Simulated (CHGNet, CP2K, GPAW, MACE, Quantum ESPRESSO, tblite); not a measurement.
**How far do other methods lie from plane waves? Twisted Janus MoSSe bilayer, 38.21° (42 atoms)**

One geometry of twisted Janus MoSSe bilayer, 38.21° (42 atoms) is solved by several programs and methods. How far do their forces lie from a plane-wave PBE run?

Results are calculated, not measured.

### Step 1. The cell

The cell holds 42 atoms (14 Mo, 14 S and 14 Se), with edges of 8.52, 8.52 and 23.69 Å. Recipe: Janus MoSSe (a = 3.22 Å) under Janus MoSSe (a = 3.22 Å), bilayer, commensurate cell of 7 unit cells a layer, twist 38.21 deg; facing planes 3.23 Å apart; 14 Å of vacuum; layers as built, displaced by a Gaussian of 0.01 Å. Then every atom was moved at random, 0.05 Å r.m.s. a Cartesian component.

### Step 2. The reference input

Quantum ESPRESSO 7.5: Kohn-Sham DFT, PBE, SSSP efficiency 1.3.0 pseudopotentials, plane waves. Its input, pw.in:

```
&control
  calculation = 'scf'
  pseudo_dir = './pseudo'
  outdir = './tmp'
  disk_io = 'none'
  tprnfor = .true.
/
&system
  ibrav = 0
  nat = 42
  ntyp = 3
  ecutwfc = 45
  ecutrho = 360
  nosym = .true.
  occupations = 'smearing'
  smearing = 'fd'
  degauss = 0.003675
/
&electrons
  conv_thr = 2.1e-07
  electron_maxstep = 100
  mixing_beta = 0.4
  mixing_mode = 'local-TF'
  diagonalization = 'david'
/
ATOMIC_SPECIES
Mo 95.950 Mo.upf
S 32.060 S.upf
Se 78.971 Se.upf
CELL_PARAMETERS angstrom
8.51930 0.00000 0.00000
-4.25965 7.37793 0.00000
0.00000 0.00000 23.69000
ATOMIC_POSITIONS crystal
Mo 0.19115 0.24890 0.36734
S 0.23121 0.04061 0.43094
Se 0.24426 0.04961 0.29715
Mo 0.33475 0.66524 0.36827
[... 36 atom lines left out ...]
S 0.95102 0.76298 0.70469
Se 0.95096 0.75778 0.56693
K_POINTS gamma
```

```console
$ OMP_NUM_THREADS=1 mpirun -np 4 pw.x -in pw.in > output.txt
```

Wall time 2.3 min (4 MPI ranks of Arm Neoverse V1, shared host); peak memory 2.8 GiB; 9.4 min of CPU time.

It converged with an r.m.s. force component of 0.90 eV/Å.

Its highest filled and lowest empty levels lie 0.97 eV apart on its k-points.

### Step 3. The other programs

- CHGNet: machine-learned potential, published weights.
- CP2K 2026.2: Gaussian basis with GTH pseudopotentials and a plane-wave density; labels give functional, basis (MOLOPT sets; SR short-range, UZH the newer set with its own potentials), grid cutoff/relative cutoff and solver (OT: orbital transformation; TRS4, TC2, SIGN: linear-scaling purification with its sparsity filter), or its built-in tight binding.
- GPAW 26.7.0: PAW with atomic orbitals (LCAO), plane waves or a real-space grid of spacing h.
- MACE: machine-learned potential, published weights.
- tblite 0.8.0: extended tight binding, driven from Python.

All use the same cell and atoms, and the electronic-structure runs the same k-mesh.

### Step 4. All runs compared

Differences are against the reference: forces as r.m.s. over components, share as that over the reference's r.m.s. force, slope as the fitted ratio of a run's forces to the reference's.

| run | Δ force, r.m.s. (meV/Å) | share (%) | slope | Δ gap (eV) | cores | CPU time | memory (GiB) |
| --- | --- | --- | --- | --- | --- | --- | --- |
| reference | - | - | - | - | 4 | 9.4 min | 2.8 |
| CHGNet 0.3.0 potential | 354 | 39.2 | 0.648 | - | 1 | - | - |
| CHGNet r2SCAN potential | 485 | 53.8 | 0.514 | - | 1 | - | - |
| CP2K GFN1-xTB, OT DIIS | 433 | 48 | 0.938 | - | 1 | - | - |
| CP2K PBE, DZVP-MOLOPT-SR, 600/50 Ry, OT DIIS | 64.2 | 7.11 | 1.029 | -0.048 | 2 | - | - |
| CP2K PBE, DZVP-MOLOPT-SR, 600/50 Ry, diagonalisation | 64.2 | 7.11 | 1.029 | -0.0476 | 2 | - | - |
| GPAW PBE, LCAO dzp, h 0.2 Å | 202 | 22.3 | 1.099 | 0.0042 | 1 | - | - |
| GPAW PBE, LCAO dzp, h 0.2 Å, other mixer settings | 205 | 22.7 | 1.098 | 0.0039 | 1 | - | - |
| GPAW PBE, LCAO dzp, h 0.25 Å (coarse) | 203 | 22.5 | 1.104 | 0.0055 | 1 | - | - |
| GPAW PBE, LCAO sz(dzp), h 0.2 Å (coarse) | 858 | 95.0 | 1.378 | -0.216 | 1 | - | - |
| GPAW PBE, LCAO szp(dzp), h 0.2 Å (coarse) | 312 | 34.5 | 1.162 | 0.0173 | 1 | - | - |
| MACE MP-0b3 medium potential | 305 | 33.7 | 0.731 | - | 1 | - | - |
| tblite GFN1-xTB | 431 | 47.7 | 0.935 | - | 1 | - | - |

Rows marked coarse were listed beforehand as settings not expected to be converged; some can still land near the reference.

Left out, with forces off by over 50 eV/Å: CP2K PBE, DZVP-MOLOPT-SR, 600/50 Ry, TC2 filter 1e-03, SCF 1e-04 and CP2K PBE, DZVP-MOLOPT-SR, 600/50 Ry, TC2 filter 1e-06, SCF 1e-06.

Runs without a result: CP2K PBE, DZVP-MOLOPT-SR, 600/50 Ry, TC2 filter 1e-07, SCF 1e-07 (not converged).

CPU time is summed over cores on shared hosts, so it is rough.

### Step 5. What came out

Forces lie from 7.1 % (CP2K PBE, DZVP-MOLOPT-SR, 600/50 Ry, OT DIIS) to 95 % (GPAW PBE, LCAO sz(dzp), h 0.2 Å, coarse) of the reference's r.m.s. force of 0.90 eV/Å away from it. The PBE runs in local orbitals, coarse settings apart, differ by 7.1 % (CP2K PBE, DZVP-MOLOPT-SR, 600/50 Ry, OT DIIS) to 23 % (GPAW PBE, LCAO dzp, h 0.2 Å, other mixer settings); basis, grid and potentials can all enter. Tight binding differs by 48 % in each run; it is another model, with fitted parameters of its own, and the xTB methods hold dispersion. Machine-learned potentials differ by 34 % (MACE MP-0b3 medium potential) to 54 % (CHGNet r2SCAN potential); they were trained on other programs' data, some at another functional. Among those trained on PBE data the slope goes as low as 0.65, which softening far from their training structures can give, though the reference's k-sampling is untested too.

Runs with settings chosen to be coarse differ by 23 % (GPAW PBE, LCAO dzp, h 0.25 Å) to 95 % (GPAW PBE, LCAO sz(dzp), h 0.2 Å), their programs' other errors included. GPAW PBE, LCAO szp(dzp), h 0.2 Å stiffens the forces by a factor of 1.16 while following their directions (correlation 0.967). From GPAW PBE, LCAO dzp, h 0.25 Å to the finer GPAW PBE, LCAO dzp, h 0.2 Å, other mixer settings the share goes from 22.5 to 22.7 %, so the grid isn't what parts these runs from the reference. Gaps at PBE, coarse settings apart, lie -0.05 to +0.00 eV from the reference's, on k-points that hold the band edges only if these fold onto them.

Caveats: Machine-learned potentials mimic data converged in k, so the reference's own k-point error enters their differences. The reference's PBE has no dispersion term, which matters for the binding between molecules or layers. The electronic-structure runs sample only Γ, in a cell whose shortest periodic width is 7 Å. The slab repeats along its normal with no dipole correction. Spin–orbit coupling is left out. The reference has no spin polarisation, so local moments can't form. Where levels are smeared, the DFT runs use Fermi–Dirac occupations at 580 K (0.05 eV), and energies are free energies. The atoms were displaced at random, and shares hang on the size of the forces that this gives. The reference's cutoffs and mesh weren't converged further here.

[Logs are printed without paths, hosts, clocks, repeated set-up lines and the standing remarks that a program may print on its own settings, such as how far it seeks lower states.]

[Hosts, paths, dates, database ids (printed as entryN), source tags and the programs' standing remarks are cut or masked in the printed files.]

[Cells were taken only where this reference lay near another plane-wave run.]
